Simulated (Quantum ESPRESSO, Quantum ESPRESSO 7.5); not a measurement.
**puckered PAs, 1 layer, stepped through biaxial strain**

What law, if any, do the results for puckered PAs, 1 layer follow against biaxial strain?

Program: Quantum ESPRESSO 7.5. Level of theory: plane-wave DFT, PBE, GBRV ultrasoft pseudopotentials. Results are calculated unless marked as measured.

This is a report of a sequence of runs, with most program output left out.

**1. The starting structure**

The cell holds 4 atoms: 2 P and 2 As. Its edges and angles: a = 4.690 Å, b = 3.500 Å, c = 17.360 Å, α = 90.0°, β = 90.0°, γ = 90.0°. It derives from PAs. Vacuum lies along c.

Coordinates:

```cif
data_structure
_symmetry_space_group_name_H-M 'P 1'
_symmetry_Int_Tables_number 1
_cell_length_a 4.6900
_cell_length_b 3.5000
_cell_length_c 17.3600
_cell_angle_alpha 90.000
_cell_angle_beta 90.000
_cell_angle_gamma 90.000
_cell_volume 284.96
loop_
_atom_site_label
_atom_site_type_symbol
_atom_site_fract_x
_atom_site_fract_y
_atom_site_fract_z
_atom_site_occupancy
P1 P 0.09000 0.00000 0.43203 1
As2 As 0.41000 0.50000 0.43779 1
As3 As 0.91000 0.00000 0.56221 1
P4 P 0.59000 0.50000 0.56797 1
```

Set-up: Cell and atoms are first relaxed; each strained cell is then held and the atoms relax in it. A periodic run with 15 Å of vacuum in the starting cell gives the vacuum levels, and bands follow along a path.

Members -2, -1, 0, 1 and 2 took the same steps and show in the table alone.

**2. Variable-cell relaxation of the reference**

What the set-up leaves free in this member is relaxed.

The input, ref.relax.in:

```
&control
  prefix = 'ref.relax'
  outdir = './out'
  pseudo_dir = './pseudo'
  nstep = 80
  forc_conv_thr = 0.0004
  calculation = 'vc-relax'
  etot_conv_thr = 1e-06
/
&system
  ibrav = 0
  nat = 4
  ntyp = 2
  ecutwfc = 50
  ecutrho = 250
  occupations = 'smearing'
  smearing = 'fd'
  degauss = 0.004
/
&electrons
  conv_thr = 1e-09
  mixing_beta = 0.4
  electron_maxstep = 120
  mixing_mode = 'plain'
/
&ions
/
&cell
  cell_dofree = '2Dxy'
  press_conv_thr = 0.3
/
ATOMIC_SPECIES
  P   30.9738  p_pbe_v1.5.uspp.F.UPF
  As  74.9216  as_pbe_v1.uspp.F.UPF
CELL_PARAMETERS angstrom
  4.69000000000000 0.00000000000000 0.00000000000000
  0.00000000000000 3.50000000000000 0.00000000000000
  0.00000000000000 0.00000000000000 17.36000000000000
ATOMIC_POSITIONS crystal
  P   0.090000000000 0.000000000000 0.432027649770
  As  0.410000000000 0.500000000000 0.437788018433
  As  0.910000000000 0.000000000000 0.562211981567
  P   0.590000000000 0.500000000000 0.567972350230
K_POINTS automatic
  8 8 1 0 0 0
```

On the command line:

```sh
$ OMP_NUM_THREADS=1 mpirun -n 4 pw.x -nk 4 -in ref.relax.in > ref.relax.out
```

It took 8.2 min on 4 MPI ranks of Intel Xeon Platinum 8488C (Sapphire Rapids), shared host; peak memory 0.97 GiB; 33 min of CPU time.

Relaxation path:

| step | energy less that of the first step (eV) | largest force (eV/Å) | volume (Å³) |
| --- | --- | --- | --- |
| 1 | 0.0000 | 1.0915 | 284.96 |
| 2 | -0.0822 | 0.5728 | 286.20 |
| 3 | -0.1157 | 0.1791 | 287.43 |
| 4 | -0.1177 | 0.1583 | 287.52 |
| 5 | -0.1197 | 0.1411 | 287.51 |
| 6 | -0.1224 | 0.1278 | 287.40 |
| 7 | -0.1261 | 0.1463 | 287.16 |
| 8 | -0.1305 | 0.1541 | 286.70 |
| 9 | -0.1343 | 0.1334 | 285.96 |
| 10 | -0.1357 | 0.0947 | 285.58 |
| 11 | -0.1369 | 0.0418 | 285.30 |
| 12 | -0.1371 | 0.0180 | 285.34 |
| 13 | -0.1372 | 0.0087 | 285.47 |
| 14 | -0.1372 | 0.0108 | 285.58 |
| 15 | -0.1373 | 0.0141 | 285.73 |
| 16 | -0.1373 | 0.0126 | 285.88 |
| 17 | -0.1374 | 0.0063 | 285.96 |
| 18 | -0.1374 | 0.0010 | 285.96 |
| 19 | -0.1374 | 0.0010 | 285.96 |

| cell as run | before | after | change |
| --- | --- | --- | --- |
| a (Å) | 4.690 | 4.697 | +0.2 % |
| b (Å) | 3.500 | 3.507 | +0.2 % |

The atoms that moved most (Å, along periodic axes as changes of fractional coordinates times the final cell, across vacuum about the mean position):

| atom | dx | dy | dz | length |
| --- | --- | --- | --- | --- |
| As2 | 0.051 | 0.000 | -0.097 | 0.110 |
| As3 | 0.051 | 0.000 | 0.097 | 0.110 |
| P4 | -0.051 | 0.000 | -0.089 | 0.103 |
| P1 | -0.051 | 0.000 | 0.089 | 0.103 |

The relaxed structure:

```xyz
4
Lattice="4.6974 0.0000 0.0000 0.0000 3.5067 0.0000 0.0000 0.0000 17.3600" Properties=species:S:1:pos:R:3
P     0.3714    0.0000    7.5894
As    1.9773    1.7534    7.5026
As    4.3259    0.0000    9.8574
P     2.7201    1.7534    9.7706
```

 The last row is no step: it is a fresh SCF in the final cell with a new plane-wave basis, -0 meV from the row before.

Numbers from this step:

```
free energy  : -1517.8001 eV
Fermi energy : -1.041 eV
```

**3. Relaxing the ions, -4 %**

The input, m0.relax.in:

```
&control
  prefix = 'm0.relax'
  outdir = './out'
  pseudo_dir = './pseudo'
  nstep = 40
  forc_conv_thr = 0.0003
  calculation = 'relax'
  tstress = .true.
/
&system
  ibrav = 0
  nat = 4
  ntyp = 2
  ecutwfc = 50
  ecutrho = 250
  occupations = 'smearing'
  smearing = 'fd'
  degauss = 0.002
/
&electrons
  conv_thr = 1e-09
  mixing_beta = 0.4
  electron_maxstep = 120
  mixing_mode = 'plain'
/
&ions
/
ATOMIC_SPECIES
  P   30.9738  p_pbe_v1.5.uspp.F.UPF
  As  74.9216  as_pbe_v1.uspp.F.UPF
CELL_PARAMETERS angstrom
  4.50946464096000 0.00000000000000 0.00000000000000
  0.00000000000000 3.36643725696000 0.00000000000000
  0.00000000000000 0.00000000000000 17.36000000000000
ATOMIC_POSITIONS crystal
  P   0.079070288900 0.000000000000 0.437176000100
  As  0.420929711100 0.500000000000 0.432175109800
  As  0.920929711100 0.000000000000 0.567824890200
  P   0.579070288900 0.500000000000 0.562823999900
K_POINTS automatic
  8 8 1 0 0 0
```

On the command line:

```sh
$ OMP_NUM_THREADS=1 mpirun -n 4 pw.x -nk 4 -in m0.relax.in > m0.relax.out
```

It took 5.4 min on 4 MPI ranks; peak memory 0.91 GiB; 22 min of CPU time.

Relaxation path:

| step | energy less that of the first step (eV) | largest force (eV/Å) |
| --- | --- | --- |
| 1 | 0.0000 | 0.8994 |
| 2 | -0.0495 | 0.4977 |
| 3 | -0.0716 | 0.1392 |
| 4 | -0.0729 | 0.0866 |
| 5 | -0.0733 | 0.0640 |
| 6 | -0.0736 | 0.0463 |
| 7 | -0.0740 | 0.0675 |
| 8 | -0.0744 | 0.0853 |
| 9 | -0.0749 | 0.0950 |
| 10 | -0.0757 | 0.0950 |
| 11 | -0.0765 | 0.0684 |
| 12 | -0.0769 | 0.0356 |
| 13 | -0.0770 | 0.0049 |

The atoms that moved most (Å):

| atom | dx | dy | dz | length |
| --- | --- | --- | --- | --- |
| As3 | 0.037 | 0.000 | 0.062 | 0.073 |
| As2 | 0.037 | 0.000 | -0.062 | 0.073 |
| P1 | -0.037 | 0.000 | 0.033 | 0.050 |
| P4 | -0.037 | 0.000 | -0.033 | 0.050 |

The relaxed structure:

```xyz
4
Lattice="4.5095 0.0000 0.0000 0.0000 3.3664 0.0000 0.0000 0.0000 17.3600" Properties=species:S:1:pos:R:3
P     0.3195    0.0000    7.6226
As    1.9352    1.6832    7.4402
As    4.1900    0.0000    9.9198
P     2.5742    1.6832    9.7374
```

The relaxation lowers the energy by 19 meV an atom.

This step gave:

```
free energy  : -1517.6802 eV
Fermi energy : -0.7101 eV
```

**4. Self-consistent run, -4 %**

The self-consistent run of this member.

The input, m0.scf.in:

```
&control
  prefix = 'm0.scf'
  outdir = './out'
  pseudo_dir = './pseudo'
  calculation = 'scf'
  tprnfor = .true.
/
&system
  ibrav = 0
  nat = 4
  ntyp = 2
  ecutwfc = 40
  ecutrho = 200
  occupations = 'smearing'
  smearing = 'fd'
  degauss = 0.002
  nbnd = 14
/
&electrons
  conv_thr = 1e-09
  mixing_beta = 0.4
  electron_maxstep = 120
  mixing_mode = 'plain'
/
ATOMIC_SPECIES
  P   30.9738  p_pbe_v1.5.uspp.F.UPF
  As  74.9216  as_pbe_v1.uspp.F.UPF
CELL_PARAMETERS angstrom
  4.50946464096000 0.00000000000000 0.00000000000000
  0.00000000000000 3.36643725696000 0.00000000000000
  0.00000000000000 0.00000000000000 17.36000000000000
ATOMIC_POSITIONS crystal
  P   0.070850550700 0.000000000000 0.439087188400
  As  0.429149449300 0.500000000000 0.428583554600
  As  0.929149449300 0.000000000000 0.571416445400
  P   0.570850550700 0.500000000000 0.560912811600
K_POINTS automatic
  8 8 1 0 0 0
```

On the command line:

```sh
$ OMP_NUM_THREADS=1 mpirun -n 4 pw.x -nk 4 -in m0.scf.in > m0.scf.out
```

Elapsed: 23 s, on 4 MPI ranks; peak memory 0.65 GiB.

This step gave:

```
free energy                          : -1517.6765 eV
Fermi energy                         : -0.71 eV
valence top, on the run's zero       : -0.9582 eV
conduction bottom, on the run's zero : -0.4805 eV
gap by band count                    : 0.4777 eV
```

**5. Potential by pp.x, -4 %**

plot_num = 11 writes the bare and Hartree potential, from which vacuum levels or, in a crystal, the mean potential are read.

The input, m0.pot.in:

```
&inputpp
  prefix = 'm0.scf'
  outdir = './out'
  filplot = 'm0.pot.dat'
  plot_num = 11
/
```

On the command line:

```sh
$ OMP_NUM_THREADS=1 mpirun -n 4 pp.x -in m0.pot.in > m0.pot.out
```

Wall time 1.7 s (4 MPI ranks); peak memory 0.1 GiB.

Read from the output:

```
slope of the potential above                                          : 1.08e-4 eV/Å
upper vacuum line continued to the top atoms, over the valence top    : 4.551 eV
slope of the potential below                                          : -6.39e-5 eV/Å
lower vacuum line continued to the bottom atoms, over the valence top : 4.551 eV
vacuum level at the upper face over the valence top of the mesh       : 4.552 eV
vacuum level at the lower face over the valence top of the mesh       : 4.552 eV
```

The potential energy, planar mean oscillates, so the rows of the table below give means over windows of 1 Å about each position, cut where the curve ends. Its maxima inside the range that stand out by 2 % of the span (Å: eV): 7.4: 11.3, 8.7: 0.373, 10.0: 11.3. Its minima: 6.8: -1.19, 8.1: -5.91, 9.3: -5.91, 10.5: -1.19.

Electrostatic potential energy of an electron; zero at the highest filled level of the SCF mesh. Potential energy, planar mean against z; means over each step:

| z (Å) | potential energy, planar mean (eV) |
| --- | --- |
| 0 | 4.55 |
| 1 | 4.55 |
| 2 | 4.55 |
| 3 | 4.55 |
| 4 | 4.55 |
| 5 | 4.50 |
| 6 | 3.56 |
| 7 | 4.32 |
| 8 | -0.570 |
| 9 | -2.20 |
| 10 | 6.00 |
| 11 | 2.00 |
| 12 | 4.40 |
| 13 | 4.54 |
| 14 | 4.55 |
| 15 | 4.55 |
| 16 | 4.55 |
| 17 | 4.55 |

**6. Bands along a path, -4 %**

Bands along a path place the edges.

m0.bands.in, as its differences from the input of step 4:

```diff
@@ -1,7 +1,6 @@
 &control
-  prefix = 'm0.scf'
+  prefix = 'm0.bands'
   outdir = './out'
   pseudo_dir = './pseudo'
-  calculation = 'scf'
-  tprnfor = .true.
+  calculation = 'bands'
 /
@@ -16,6 +15,6 @@
   degauss = 0.002
-  nbnd = 14
+  nbnd = 16
 /
 &electrons
-  conv_thr = 1e-09
+  conv_thr = 1e-07
   mixing_beta = 0.4
@@ -36,3 +35,8 @@
   P   0.570850550700 0.500000000000 0.560912811600
-K_POINTS automatic
-  8 8 1 0 0 0
+K_POINTS crystal_b
+5
+  0.0000000000 0.0000000000 0.0000000000 12
+  0.5000000000 0.0000000000 0.0000000000 12
+  0.5000000000 0.5000000000 0.0000000000 12
+  0.0000000000 0.5000000000 0.0000000000 12
+  0.0000000000 0.0000000000 0.0000000000 1
```

On the command line:

```sh
$ cp -r out/m0.scf.save out/m0.bands.save
$ cp out/m0.scf.xml out/m0.bands.xml
$ OMP_NUM_THREADS=1 mpirun -n 4 pw.x -nk 4 -in m0.bands.in > m0.bands.out
```

The job ended after 39 s (4 MPI ranks; peak memory 0.39 GiB).

Band numbers count within the set of bands kept for display. Electronic bands along the path, in eV, zero at the highest filled level of the SCF mesh; v1 is the highest filled band, c1 the lowest empty one:

| point | v4 | v3 | v2 | v1 | c1 | c2 | c3 | c4 |
| --- | --- | --- | --- | --- | --- | --- | --- | --- |
| Γ | -2.71 | -2.12 | -1.09 | -0.23 | 0.48 | 2.23 | 3.17 | 3.73 |
| halfway | -2.42 | -1.58 | -1.20 | -0.65 | 1.44 | 2.35 | 2.57 | 3.26 |
| X | -1.74 | -1.74 | -0.65 | -0.65 | 2.19 | 2.19 | 2.98 | 2.98 |
| halfway | -2.96 | -2.96 | -1.42 | -1.42 | 2.69 | 2.69 | 3.46 | 3.46 |
| S | -4.60 | -4.60 | -1.54 | -1.54 | 2.41 | 2.41 | 4.39 | 4.39 |
| halfway | -3.69 | -3.69 | -1.59 | -1.59 | 1.84 | 1.84 | 2.95 | 2.95 |
| Y | -2.66 | -2.66 | -1.98 | -1.98 | 1.07 | 1.07 | 1.62 | 1.62 |
| halfway | -3.86 | -2.71 | -1.74 | -0.61 | 1.10 | 1.23 | 3.18 | 3.34 |
| Γ | -2.71 | -2.12 | -1.09 | -0.23 | 0.48 | 2.23 | 3.17 | 3.73 |

Along this path the valence top lies near X and the conduction bottom at Γ.

**7. Relaxing the ions, -3 %**

The input, m1.relax.in:

```
&control
  prefix = 'm1.relax'
  outdir = './out'
  pseudo_dir = './pseudo'
  nstep = 40
  forc_conv_thr = 0.0003
  calculation = 'relax'
  tstress = .true.
/
&system
  ibrav = 0
  nat = 4
  ntyp = 2
  ecutwfc = 50
  ecutrho = 250
  occupations = 'smearing'
  smearing = 'fd'
  degauss = 0.002
/
&electrons
  conv_thr = 1e-09
  mixing_beta = 0.4
  electron_maxstep = 120
  mixing_mode = 'plain'
/
&ions
/
ATOMIC_SPECIES
  P   30.9738  p_pbe_v1.5.uspp.F.UPF
  As  74.9216  as_pbe_v1.uspp.F.UPF
CELL_PARAMETERS angstrom
  4.55643823097000 0.00000000000000 0.00000000000000
  0.00000000000000 3.40150431172000 0.00000000000000
  0.00000000000000 0.00000000000000 17.36000000000000
ATOMIC_POSITIONS crystal
  P   0.079070288900 0.000000000000 0.437176000100
  As  0.420929711100 0.500000000000 0.432175109800
  As  0.920929711100 0.000000000000 0.567824890200
  P   0.579070288900 0.500000000000 0.562823999900
K_POINTS automatic
  8 8 1 0 0 0
```

On the command line:

```sh
$ OMP_NUM_THREADS=1 mpirun -n 4 pw.x -nk 4 -in m1.relax.in > m1.relax.out
```

Run time: 5.5 min. Hardware: 4 MPI ranks; peak memory 0.91 GiB.

Step by step:

| step | energy less that of the first step (eV) | largest force (eV/Å) |
| --- | --- | --- |
| 1 | 0.0000 | 0.6414 |
| 2 | -0.0257 | 0.3720 |
| 3 | -0.0382 | 0.1186 |
| 4 | -0.0393 | 0.0617 |
| 5 | -0.0395 | 0.0466 |
| 6 | -0.0397 | 0.0292 |
| 7 | -0.0398 | 0.0373 |
| 8 | -0.0399 | 0.0453 |
| 9 | -0.0401 | 0.0496 |
| 10 | -0.0403 | 0.0507 |
| 11 | -0.0406 | 0.0447 |
| 12 | -0.0408 | 0.0235 |
| 13 | -0.0408 | 0.0125 |
| 14 | -0.0409 | 0.0009 |

The atoms that moved most (Å):

| atom | dx | dy | dz | length |
| --- | --- | --- | --- | --- |
| As2 | 0.029 | 0.000 | -0.040 | 0.049 |
| As3 | 0.029 | 0.000 | 0.040 | 0.049 |
| P1 | -0.029 | 0.000 | 0.018 | 0.034 |
| P4 | -0.029 | 0.000 | -0.018 | 0.034 |

Final coordinates:

```cif
data_structure
_symmetry_space_group_name_H-M 'P 1'
_symmetry_Int_Tables_number 1
_cell_length_a 4.5564
_cell_length_b 3.4015
_cell_length_c 17.3600
_cell_angle_alpha 90.000
_cell_angle_beta 90.000
_cell_angle_gamma 90.000
_cell_volume 269.06
loop_
_atom_site_label
_atom_site_type_symbol
_atom_site_fract_x
_atom_site_fract_y
_atom_site_fract_z
_atom_site_occupancy
P1 P 0.07280 0.00000 0.43823 1
As2 As 0.42720 0.50000 0.42986 1
As3 As 0.92720 0.00000 0.57014 1
P4 P 0.57280 0.50000 0.56177 1
```

The relaxation lowers the energy by 10 meV an atom.

This step gave:

```
free energy  : -1517.7343 eV
Fermi energy : -0.8333 eV
```

**8. Ground state, -3 %**

The input, m1.scf.in:

```
&control
  prefix = 'm1.scf'
  outdir = './out'
  pseudo_dir = './pseudo'
  calculation = 'scf'
  tprnfor = .true.
/
&system
  ibrav = 0
  nat = 4
  ntyp = 2
  ecutwfc = 40
  ecutrho = 200
  occupations = 'smearing'
  smearing = 'fd'
  degauss = 0.002
  nbnd = 14
/
&electrons
  conv_thr = 1e-09
  mixing_beta = 0.4
  electron_maxstep = 120
  mixing_mode = 'plain'
/
ATOMIC_SPECIES
  P   30.9738  p_pbe_v1.5.uspp.F.UPF
  As  74.9216  as_pbe_v1.uspp.F.UPF
CELL_PARAMETERS angstrom
  4.55643823097000 0.00000000000000 0.00000000000000
  0.00000000000000 3.40150431172000 0.00000000000000
  0.00000000000000 0.00000000000000 17.36000000000000
ATOMIC_POSITIONS crystal
  P   0.072798258300 0.000000000000 0.438229213100
  As  0.427201741700 0.500000000000 0.429856129400
  As  0.927201741700 0.000000000000 0.570143870600
  P   0.572798258300 0.500000000000 0.561770786900
K_POINTS automatic
  8 8 1 0 0 0
```

On the command line:

```sh
$ OMP_NUM_THREADS=1 mpirun -n 4 pw.x -nk 4 -in m1.scf.in > m1.scf.out
```

The job ended after 23 s (4 MPI ranks; peak memory 0.46 GiB).

Read from the output:

| Property | Result |
| --- | --- |
| free energy | -1517.7307 eV |
| Fermi energy | -0.8332 eV |
| valence top, on the run's zero | -1.148 eV |
| conduction bottom, on the run's zero | -0.5380 eV |
| gap by band count | 0.6098 eV |

**9. Relaxation with pw.x, 3 %**

The input, m7.relax.in:

```
&control
  prefix = 'm7.relax'
  outdir = './out'
  pseudo_dir = './pseudo'
  nstep = 40
  forc_conv_thr = 0.0003
  calculation = 'relax'
  tstress = .true.
/
&system
  ibrav = 0
  nat = 4
  ntyp = 2
  ecutwfc = 50
  ecutrho = 250
  occupations = 'smearing'
  smearing = 'fd'
  degauss = 0.002
/
&electrons
  conv_thr = 1e-09
  mixing_beta = 0.4
  electron_maxstep = 120
  mixing_mode = 'plain'
/
&ions
/
ATOMIC_SPECIES
  P   30.9738  p_pbe_v1.5.uspp.F.UPF
  As  74.9216  as_pbe_v1.uspp.F.UPF
CELL_PARAMETERS angstrom
  4.83827977103000 0.00000000000000 0.00000000000000
  0.00000000000000 3.61190664028000 0.00000000000000
  0.00000000000000 0.00000000000000 17.36000000000000
ATOMIC_POSITIONS crystal
  P   0.079070288900 0.000000000000 0.437176000100
  As  0.420929711100 0.500000000000 0.432175109800
  As  0.920929711100 0.000000000000 0.567824890200
  P   0.579070288900 0.500000000000 0.562823999900
K_POINTS automatic
  8 8 1 0 0 0
```

On the command line:

```sh
$ OMP_NUM_THREADS=1 mpirun -n 4 pw.x -nk 4 -in m7.relax.in > m7.relax.out
```

It took 5.8 min on 4 MPI ranks; peak memory 0.99 GiB.

Relaxation path:

| step | energy less that of the first step (eV) | largest force (eV/Å) |
| --- | --- | --- |
| 1 | 0.0000 | 0.4837 |
| 2 | -0.0158 | 0.3442 |
| 3 | -0.0267 | 0.1912 |
| 4 | -0.0312 | 0.0575 |
| 5 | -0.0314 | 0.0427 |
| 6 | -0.0315 | 0.0280 |
| 7 | -0.0315 | 0.0100 |
| 8 | -0.0315 | 0.0123 |
| 9 | -0.0315 | 0.0133 |
| 10 | -0.0316 | 0.0133 |
| 11 | -0.0316 | 0.0111 |
| 12 | -0.0316 | 0.0057 |

The atoms that moved most (Å):

| atom | dx | dy | dz | length |
| --- | --- | --- | --- | --- |
| As2 | -0.030 | 0.000 | 0.023 | 0.037 |
| As3 | -0.030 | 0.000 | -0.023 | 0.037 |
| P4 | 0.030 | 0.000 | -0.004 | 0.030 |
| P1 | 0.030 | 0.000 | 0.004 | 0.030 |

Final coordinates:

```xyz
4
Lattice="4.8383 0.0000 0.0000 0.0000 3.6119 0.0000 0.0000 0.0000 17.3600" Properties=species:S:1:pos:R:3
P     0.4124    0.0000    7.5936
As    2.0067    1.8060    7.5251
As    4.4259    0.0000    9.8349
P     2.8316    1.8060    9.7664
```

The relaxation lowers the energy by 8 meV an atom.

Numbers from this step:

```
free energy  : -1517.7429 eV
Fermi energy : -1.254 eV
```

(Part 1 of 2 ends here.)

[Logs are printed without paths, hosts, clocks, repeated set-up lines and the standing remarks that a program may print on its own settings, such as how far it seeks lower states.]

[Hosts, paths, dates, database ids (printed as entryN), source tags and the programs' standing remarks are cut or masked in the printed files.]

[Maps of the electrostatic potential energy from the unnamed code leave out the sawtooth potential of an applied field or a dipole correction, so their vacuum need not be flat; planar profiles and work functions include it.]
